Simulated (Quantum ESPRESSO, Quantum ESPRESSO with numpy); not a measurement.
# NaMgBr3 (invented, perovskite type): deformation potentials from strained cells

Aim: how do the band edges of NaMgBr3 (invented, perovskite type) move and split under small strains? The cell was relaxed beforehand at this level; its volume lies 2.7 % under that of the starting entry.

Main program and level: Quantum ESPRESSO 7.5; DFT PBE, scalar-relativistic, plane waves, GBRV ultrasoft pseudopotentials.

Report form: the programs' logs are mostly left out.

## Step 1: The starting structure

It takes space group Pm-3m (No. 221, cubic). Conventional cell: a = 5.311 Å, b = 5.311 Å, c = 5.311 Å, α = 90.00°, β = 90.00°, γ = 90.00°. Nearest to Na lie 12 Br at 3.76 Å. Nearest to Mg lie 6 Br at 2.66 Å. Nearest to Br lie 2 Mg at 2.66 Å and 4 Na at 3.76 Å. Farther neighbours and most contacts between anions are not listed.

Structure file:

```cif
data_structure
_symmetry_space_group_name_H-M 'P 1'
_symmetry_Int_Tables_number 1
_cell_length_a 5.3111
_cell_length_b 5.3111
_cell_length_c 5.3111
_cell_angle_alpha 90.000
_cell_angle_beta 90.000
_cell_angle_gamma 90.000
_cell_volume 149.82
loop_
_atom_site_label
_atom_site_type_symbol
_atom_site_fract_x
_atom_site_fract_y
_atom_site_fract_z
_atom_site_occupancy
Na1 Na 0.00000 0.00000 0.00000 1
Mg2 Mg 0.50000 0.50000 0.50000 1
Br3 Br 0.50000 0.50000 0.00000 1
Br4 Br 0.50000 0.00000 0.50000 1
Br5 Br 0.00000 0.50000 0.50000 1
```

## Step 2: Ground state

The self-consistent density of the unstrained cell, on which its band runs build.

Contents of scf.in:

```
&control
   calculation = 'scf'
   prefix = 'x'
   outdir = './tmp'
   pseudo_dir = './pseudo'
   tprnfor = .true.
   tstress = .true.
/
&system
   ibrav = 0
   nat = 5
   ntyp = 3
   ecutwfc = 45.0
   ecutrho = 270.0
   occupations = 'fixed'
   nbnd = 22
/
&electrons
   conv_thr = 1.0d-12
   mixing_beta = 0.7
   electron_maxstep = 100
/
ATOMIC_SPECIES
 Na     22.9898  Na.upf
 Mg     24.3050  Mg.upf
 Br     79.9040  Br.upf
CELL_PARAMETERS angstrom
     5.311130899    0.000000000    0.000000000
     0.000000000    5.311130899    0.000000000
     0.000000000    0.000000000    5.311130899
ATOMIC_POSITIONS crystal
 Na     0.000000000   0.000000000   0.000000000
 Mg     0.500000000   0.500000000   0.500000000
 Br     0.500000000   0.500000000   0.000000000
 Br     0.500000000   0.000000000   0.500000000
 Br     0.000000000   0.500000000   0.500000000
K_POINTS automatic
 4 4 4 0 0 0
```

Run with:

```console
OMP_NUM_THREADS=1 mpirun -n 4 pw.x -nk 4 -in scf.in > scf.out
```

Elapsed: 12 s, on 4 MPI ranks of Intel Xeon Platinum 8488C (Sapphire Rapids), shared host; peak memory 0.19 GiB; 49 s of CPU time.

A gap read on the k-mesh alone can miss the band edges.

This step gave:

```
free energy                  : -4921.3814 eV
energy per atom              : -984.2763 eV
volume per atom              : 29.96 Å³
pressure                     : 0.001 GPa
gap on the ground-state mesh : 2.744 eV
```

At this level the gap is 2.74 eV on the k-mesh of the self-consistent run, which can miss the band edges.

## Step 3: Effective masses

The curvature is taken from levels at small steps around each extremum, in 13 directions and at two step lengths.

Contents of bands.in:

```
&control
  verbosity = 'high'
   calculation = 'bands'
   prefix = 'x'
   outdir = './tmp'
   pseudo_dir = './pseudo'
/
&system
  nbnd = 31
   ibrav = 0
   nat = 5
   ntyp = 3
   ecutwfc = 45.0
   ecutrho = 270.0
   occupations = 'fixed'
/
&electrons
  diago_full_acc = .true.
  diago_thr_init = 1.0d-9
   conv_thr = 1.0d-12
   mixing_beta = 0.7
   electron_maxstep = 100
/
ATOMIC_SPECIES
 Na     22.9898  Na.upf
 Mg     24.3050  Mg.upf
 Br     79.9040  Br.upf
CELL_PARAMETERS angstrom
     5.311130899    0.000000000    0.000000000
     0.000000000    5.311130899    0.000000000
     0.000000000    0.000000000    5.311130899
ATOMIC_POSITIONS crystal
 Na     0.000000000   0.000000000   0.000000000
 Mg     0.500000000   0.500000000   0.500000000
 Br     0.500000000   0.500000000   0.000000000
 Br     0.500000000   0.000000000   0.500000000
 Br     0.000000000   0.500000000   0.500000000
K_POINTS crystal
 159
   0.000000000  0.000000000  0.000000000 1
   0.006762342  0.000000000  0.000000000 1
   0.000000000  0.006762342  0.000000000 1
   0.000000000  0.000000000  0.006762342 1
   0.004781698  0.004781698  0.000000000 1
   0.004781698 -0.004781698  0.000000000 1
   0.004781698  0.000000000  0.004781698 1
   0.004781698  0.000000000 -0.004781698 1
      [... 151 more points cut here ...]
```

Run with:

```console
OMP_NUM_THREADS=1 mpirun -n 4 pw.x -nk 4 -in bands.in > bands.out
```

Wall time 68 s (4 MPI ranks); peak memory 0.13 GiB.

Numbers from this step:

```
gap                             : 2.744 eV
least direct gap at the extrema : 3.272 eV
```

Principal masses from central differences at 0.008 and 0.03 1/Å; none where several bands meet, where no mass tensor could be fitted or where the gap at the point is too small for a parabola; 0.04 and 0.08 1/Å away from Γ, extrapolated to zero step, since the plane-wave count jumps with k. Band extrema:

```csv
band,point,k1,k2,k3,valleys in the zone,degeneracy,E - E_VBM (eV),direct gap there (eV),m1 (m_e),m2 (m_e),m3 (m_e),DOS mass of one valley (m_e),conductivity mass (m_e),non-parabolicity (1/eV)
conduction,Γ,0,0,0,1,1,2.744,3.272,0.264,0.264,0.264,0.264,0.264,-
valence,R,0.5,0.5,0.5,1,3,0,3.886,-,-,-,-,-,-
valence,Γ,0,0,0,1,3,-0.5283,3.272,-,-,-,-,-,-
```

The refined gap is 2.744 eV, within a few meV of the value on the ground-state mesh. The valence top is threefold here, which spin–orbit coupling would split.

## Step 4: Ground state of the strained cell: uniform, +1 %

Uniform scaling of the cell gives the volume potentials and the stiffness against it.

The cell differs from the one that the last finished run ended in (a 5.311 → 5.364 Å, b 5.311 → 5.364 Å, c 5.311 → 5.364 Å).

scf.in, as its differences from that of step 2:

```diff
@@ -18,3 +18,3 @@
 &electrons
-   conv_thr = 1.0d-12
+   conv_thr = 1.0d-10
    mixing_beta = 0.7
@@ -27,5 +27,5 @@
 CELL_PARAMETERS angstrom
-     5.311130899    0.000000000    0.000000000
-     0.000000000    5.311130899    0.000000000
-     0.000000000    0.000000000    5.311130899
+     5.364242208    0.000000000    0.000000000
+     0.000000000    5.364242208    0.000000000
+     0.000000000    0.000000000    5.364242208
 ATOMIC_POSITIONS crystal
```

Run with:

```console
OMP_NUM_THREADS=1 mpirun -n 4 pw.x -nk 4 -in scf.in > scf.out
```

Wall time 12 s (4 MPI ranks); peak memory 0.19 GiB.

The run ends at a pressure of -0.72 GPa.

## Step 5: Strained cell: uniform, +1 %

The levels at the band extrema in this cell.

Contents of bands.in:

```
&control
  verbosity = 'high'
   calculation = 'bands'
   prefix = 'x'
   outdir = './tmp'
   pseudo_dir = './pseudo'
/
&system
  nbnd = 29
   ibrav = 0
   nat = 5
   ntyp = 3
   ecutwfc = 45.0
   ecutrho = 270.0
   occupations = 'fixed'
/
&electrons
  diago_full_acc = .true.
  diago_thr_init = 1.0d-9
   conv_thr = 1.0d-10
   mixing_beta = 0.7
   electron_maxstep = 100
/
ATOMIC_SPECIES
 Na     22.9898  Na.upf
 Mg     24.3050  Mg.upf
 Br     79.9040  Br.upf
CELL_PARAMETERS angstrom
     5.364242208    0.000000000    0.000000000
     0.000000000    5.364242208    0.000000000
     0.000000000    0.000000000    5.364242208
ATOMIC_POSITIONS crystal
 Na     0.000000000   0.000000000   0.000000000
 Mg     0.500000000   0.500000000   0.500000000
 Br     0.500000000   0.500000000   0.000000000
 Br     0.500000000   0.000000000   0.500000000
 Br     0.000000000   0.500000000   0.500000000
K_POINTS crystal
 2
   0.000000000  0.000000000  0.000000000 1
   0.500000000  0.500000000  0.500000000 1
```

Run with:

```console
OMP_NUM_THREADS=1 mpirun -n 4 pw.x -nk 4 -in bands.in > bands.out
```

It took 3 s on 4 MPI ranks; peak memory 0.15 GiB; 11 s of CPU time.

From the highest filled level of the list; bands 1 to 20 are filled. Levels at the listed points:

```csv
k1,k2,k3,band 18 (eV),band 19 (eV),band 20 (eV),band 21 (eV),band 22 (eV),band 23 (eV)
0,0,0,-0.5098,-0.5098,-0.5098,2.628,3.227,7.077
0.5,0.5,0.5,0,0,0,3.909,5.8,5.8
```

## Step 6: Ground state of the strained cell: uniform, -1 %

The opposite sign, so that central differences cancel the even orders.

The cell differs from the one that the last finished run ended in (a 5.364 → 5.258 Å, b 5.364 → 5.258 Å, c 5.364 → 5.258 Å).

scf.in, as its differences from that of step 4:

```diff
@@ -27,5 +27,5 @@
 CELL_PARAMETERS angstrom
-     5.364242208    0.000000000    0.000000000
-     0.000000000    5.364242208    0.000000000
-     0.000000000    0.000000000    5.364242208
+     5.258019590    0.000000000    0.000000000
+     0.000000000    5.258019590    0.000000000
+     0.000000000    0.000000000    5.258019590
 ATOMIC_POSITIONS crystal
```

Run with:

```console
OMP_NUM_THREADS=1 mpirun -n 4 pw.x -nk 4 -in scf.in > scf.out
```

Wall time 11 s (4 MPI ranks); peak memory 0.18 GiB; 43 s of CPU time.

The run ends at a pressure of 0.83 GPa.

## Step 7: Strained cell: uniform, -1 %

bands.in, as its differences from that of step 5:

```diff
@@ -28,5 +28,5 @@
 CELL_PARAMETERS angstrom
-     5.364242208    0.000000000    0.000000000
-     0.000000000    5.364242208    0.000000000
-     0.000000000    0.000000000    5.364242208
+     5.258019590    0.000000000    0.000000000
+     0.000000000    5.258019590    0.000000000
+     0.000000000    0.000000000    5.258019590
 ATOMIC_POSITIONS crystal
```

Run with:

```console
OMP_NUM_THREADS=1 mpirun -n 4 pw.x -nk 4 -in bands.in > bands.out
```

The job ended after 3 s (4 MPI ranks; peak memory 0.15 GiB; 11 s of CPU time).

From the highest filled level of the list; bands 1 to 20 are filled. Levels at the listed points:

```csv
k1,k2,k3,band 18 (eV),band 19 (eV),band 20 (eV),band 21 (eV),band 22 (eV),band 23 (eV)
0,0,0,-0.5475,-0.5475,-0.5475,2.861,3.189,7
0.5,0.5,0.5,0,0,0,3.857,5.906,5.906
```

## Step 8: Ground state of the strained cell: along z, +1 %

A stretch along z lowers the symmetry: it can split degenerate edges and shift valleys on the z axis against those on x and y.

The cell differs from the one that the last finished run ended in (a 5.258 → 5.311 Å, b 5.258 → 5.311 Å, c 5.258 → 5.364 Å).

scf.in, as its differences from that of step 6:

```diff
@@ -27,5 +27,5 @@
 CELL_PARAMETERS angstrom
-     5.258019590    0.000000000    0.000000000
-     0.000000000    5.258019590    0.000000000
-     0.000000000    0.000000000    5.258019590
+     5.311130899    0.000000000    0.000000000
+     0.000000000    5.311130899    0.000000000
+     0.000000000    0.000000000    5.364242208
 ATOMIC_POSITIONS crystal
```

Run with:

```console
OMP_NUM_THREADS=1 mpirun -n 4 pw.x -nk 4 -in scf.in > scf.out
```

Run time: 16 s. Hardware: 4 MPI ranks; peak memory 0.19 GiB; 61 s of CPU time.

The run ends at a pressure of -0.25 GPa.

## Step 9: Strained cell: along z, +1 %

bands.in, as its differences from that of step 7:

```diff
@@ -28,5 +28,5 @@
 CELL_PARAMETERS angstrom
-     5.258019590    0.000000000    0.000000000
-     0.000000000    5.258019590    0.000000000
-     0.000000000    0.000000000    5.258019590
+     5.311130899    0.000000000    0.000000000
+     0.000000000    5.311130899    0.000000000
+     0.000000000    0.000000000    5.364242208
 ATOMIC_POSITIONS crystal
```

Run with:

```console
OMP_NUM_THREADS=1 mpirun -n 4 pw.x -nk 4 -in bands.in > bands.out
```

It took 3.1 s on 4 MPI ranks; peak memory 0.15 GiB; 11 s of CPU time.

From the highest filled level of the list; bands 1 to 20 are filled. Levels at the listed points:

```csv
k1,k2,k3,band 18 (eV),band 19 (eV),band 20 (eV),band 21 (eV),band 22 (eV),band 23 (eV)
0,0,0,-0.5418,-0.5418,-0.5306,2.69,3.198,7.035
0.5,0.5,0.5,-0.025,-0.025,0,3.878,5.756,5.851
```

## Step 10: Ground state of the strained cell: along z, -1 %

The cell differs from the one that the last finished run ended in (c 5.364 → 5.258 Å).

scf.in, as its differences from that of step 8:

```diff
@@ -29,3 +29,3 @@
      0.000000000    5.311130899    0.000000000
-     0.000000000    0.000000000    5.364242208
+     0.000000000    0.000000000    5.258019590
 ATOMIC_POSITIONS crystal
```

Run with:

```console
OMP_NUM_THREADS=1 mpirun -n 4 pw.x -nk 4 -in scf.in > scf.out
```

Run time: 16 s. Hardware: 4 MPI ranks; peak memory 0.19 GiB; 63 s of CPU time.

The run ends at a pressure of 0.27 GPa.

## Step 11: Strained cell: along z, -1 %

bands.in, as its differences from that of step 9:

```diff
@@ -30,3 +30,3 @@
      0.000000000    5.311130899    0.000000000
-     0.000000000    0.000000000    5.364242208
+     0.000000000    0.000000000    5.258019590
 ATOMIC_POSITIONS crystal
```

Run with:

```console
OMP_NUM_THREADS=1 mpirun -n 4 pw.x -nk 4 -in bands.in > bands.out
```

Run time: 3.3 s. Hardware: 4 MPI ranks; peak memory 0.15 GiB.

From the highest filled level of the list; bands 1 to 20 are filled. Levels at the listed points:

```csv
k1,k2,k3,band 18 (eV),band 19 (eV),band 20 (eV),band 21 (eV),band 22 (eV),band 23 (eV)
0,0,0,-0.5504,-0.5382,-0.5382,2.776,3.193,7.001
0.5,0.5,0.5,-0.025,0,0,3.869,5.83,5.83
```

## Step 12: Ground state of the strained cell: shear along [111], +1 %

A shear along [111] gives the trigonal potential and C44.

The cell differs from the one that the last finished run ended in (c 5.258 → 5.312 Å, α 90.0 → 88.8°, β 90.0 → 88.8°, γ 90.0 → 88.8°).

scf.in, as its differences from that of step 10:

```diff
@@ -27,5 +27,5 @@
 CELL_PARAMETERS angstrom
-     5.311130899    0.000000000    0.000000000
-     0.000000000    5.311130899    0.000000000
-     0.000000000    0.000000000    5.258019590
+     5.311130899    0.053111309    0.053111309
+     0.053111309    5.311130899    0.053111309
+     0.053111309    0.053111309    5.311130899
 ATOMIC_POSITIONS crystal
```

Run with:

```console
OMP_NUM_THREADS=1 mpirun -n 4 pw.x -nk 4 -in scf.in > scf.out
```

It took 13 s on 4 MPI ranks; peak memory 0.19 GiB.

The run ends at a pressure of 0.01 GPa.

## Step 13: Strained cell: shear along [111], +1 %

bands.in, as its differences from that of step 11:

```diff
@@ -28,5 +28,5 @@
 CELL_PARAMETERS angstrom
-     5.311130899    0.000000000    0.000000000
-     0.000000000    5.311130899    0.000000000
-     0.000000000    0.000000000    5.258019590
+     5.311130899    0.053111309    0.053111309
+     0.053111309    5.311130899    0.053111309
+     0.053111309    0.053111309    5.311130899
 ATOMIC_POSITIONS crystal
```

Run with:

```console
OMP_NUM_THREADS=1 mpirun -n 4 pw.x -nk 4 -in bands.in > bands.out
```

Wall time 3.2 s (4 MPI ranks); peak memory 0.15 GiB.

From the highest filled level of the list; bands 1 to 20 are filled. Levels at the listed points:

```csv
k1,k2,k3,band 18 (eV),band 19 (eV),band 20 (eV),band 21 (eV),band 22 (eV),band 23 (eV)
0,0,0,-0.6194,-0.4819,-0.4819,2.727,3.196,6.932
0.5,0.5,0.5,-0.0202,0,0,3.874,5.787,5.787
```

## Step 14: Ground state of the strained cell: shear along [111], -1 %

The cell differs from the one that the last finished run ended in (α 88.8 → 91.1°, β 88.8 → 91.1°, γ 88.8 → 91.1°).

scf.in, as its differences from that of step 12:

```diff
@@ -27,5 +27,5 @@
 CELL_PARAMETERS angstrom
-     5.311130899    0.053111309    0.053111309
-     0.053111309    5.311130899    0.053111309
-     0.053111309    0.053111309    5.311130899
+     5.311130899   -0.053111309   -0.053111309
+    -0.053111309    5.311130899   -0.053111309
+    -0.053111309   -0.053111309    5.311130899
 ATOMIC_POSITIONS crystal
```

Run with:

```console
OMP_NUM_THREADS=1 mpirun -n 4 pw.x -nk 4 -in scf.in > scf.out
```

Wall time 13 s (4 MPI ranks); peak memory 0.19 GiB.

The run ends at a pressure of 0.01 GPa.

## Step 15: Strained cell: shear along [111], -1 %

bands.in, as its differences from that of step 13:

```diff
@@ -28,5 +28,5 @@
 CELL_PARAMETERS angstrom
-     5.311130899    0.053111309    0.053111309
-     0.053111309    5.311130899    0.053111309
-     0.053111309    0.053111309    5.311130899
+     5.311130899   -0.053111309   -0.053111309
+    -0.053111309    5.311130899   -0.053111309
+    -0.053111309   -0.053111309    5.311130899
 ATOMIC_POSITIONS crystal
```

Run with:

```console
OMP_NUM_THREADS=1 mpirun -n 4 pw.x -nk 4 -in bands.in > bands.out
```

Wall time 3 s (4 MPI ranks); peak memory 0.15 GiB; 11 s of CPU time.

From the highest filled level of the list; bands 1 to 20 are filled. Levels at the listed points:

```csv
k1,k2,k3,band 18 (eV),band 19 (eV),band 20 (eV),band 21 (eV),band 22 (eV),band 23 (eV)
0,0,0,-0.5518,-0.5518,-0.4638,2.725,3.194,6.933
0.5,0.5,0.5,-0.0135,-0.0135,0,3.872,5.732,5.891
```

## Step 16: Deformation potentials

Levels of different cells share no zero. Differences between bands need none; single edges are taken against the potential at the nuclei and a deep semicore band.

This step: DFT PBE, scalar-relativistic, plane waves, GBRV ultrasoft pseudopotentials (Quantum ESPRESSO with numpy post-processing).

This step gave:

```
bulk modulus                            : 25.9 GPa
conduction volume potential             : -1.541 eV, from the deepest semicore band
valence volume potential                : 2.342 eV, from the deepest semicore band
C11                                     : 46.7 GPa
C12                                     : 15.6 GPa
C44                                     : 11.6 GPa
effective acoustic potentials           : 1.54 eV, electrons, as the scattering model takes them: the volume part, with a shear part where a uniaxial potential or b and d were obtained; below cubic symmetry the r.m.s. over the strain directions that were run, each counted once
volume deformation potential of the gap : -3.883 eV, dE_gap/dlnV
pressure coefficient of the gap         : 149.7 meV/GPa
```

Central differences at +-0.01; hydro per unit volume strain; trig: xy = yz = xz; mean over a degenerate set; potential at the nuclei: smooth potential under a Gaussian of 0.2 Å, mean over atoms; neither reference gives absolute potentials. Deformation, by row:

```csv
strain,band,point,kx (Å⁻¹),ky (Å⁻¹),kz (Å⁻¹),"dE/d(strain), from the electrostatic potential at the nuclei (eV)",the same from the deepest semicore band (eV),lowest branch less the mean (eV),highest branch less the mean (eV)
hydro,conduction,Γ,0,0,0,-3.914,-1.541,-,-
hydro,valence,R,-0.592,-0.592,-0.592,-0.031,2.342,0,0
zz,conduction,Γ,0,0,0,-3.935,-1.563,-,-
zz,valence,R,-0.592,-0.592,-0.592,-0.027,2.344,-0.833,1.666
trig,conduction,Γ,0,0,0,0.004,0.006,-,-
trig,valence,R,-0.592,-0.592,-0.592,-0.002,0,-1.124,0.562
```

One per cent more volume, by uniform scaling, moves the gap of 2.74 eV by -39 meV.

## Step 17: Results

* bulk modulus: 25.9 GPa
* conduction volume potential: -1.541 eV, from the deepest semicore band
* valence volume potential: 2.342 eV, from the deepest semicore band
* C11: 46.7 GPa
* C12: 15.6 GPa
* C44: 11.6 GPa
* effective acoustic potentials: 1.54 eV, electrons, as the scattering model takes them: the volume part, with a shear part where a uniaxial potential or b and d were obtained; below cubic symmetry the r.m.s. over the strain directions that were run, each counted once
* volume deformation potential of the gap: -3.883 eV, dE_gap/dlnV
* pressure coefficient of the gap: 149.7 meV/GPa

The gap changes by -3.88 eV per unit of uniform volume strain, and by 150 meV per GPa of hydrostatic pressure. Uniform shrinking of the cell opens the gap. Differences between bands need no reference. Shifts of a single edge depend on the reference, and neither one used here is absolute. Spin–orbit coupling is left out, which can shift and split bands of the heavier elements. The structure was built on a prototype and is not known to exist; its stability against other structures was not tested. A zone-centre mode is imaginary: this structure is unstable and would distort.

[Launcher and loader lines and one remark on files are left out of these logs.]

[Logs are printed without paths, hosts, clocks, repeated set-up lines and the standing remarks that a program may print on its own settings, such as how far it seeks lower states.]

[Hosts, paths, dates, database ids (printed as entryN), source tags and the programs' standing remarks are cut or masked in the printed files.]
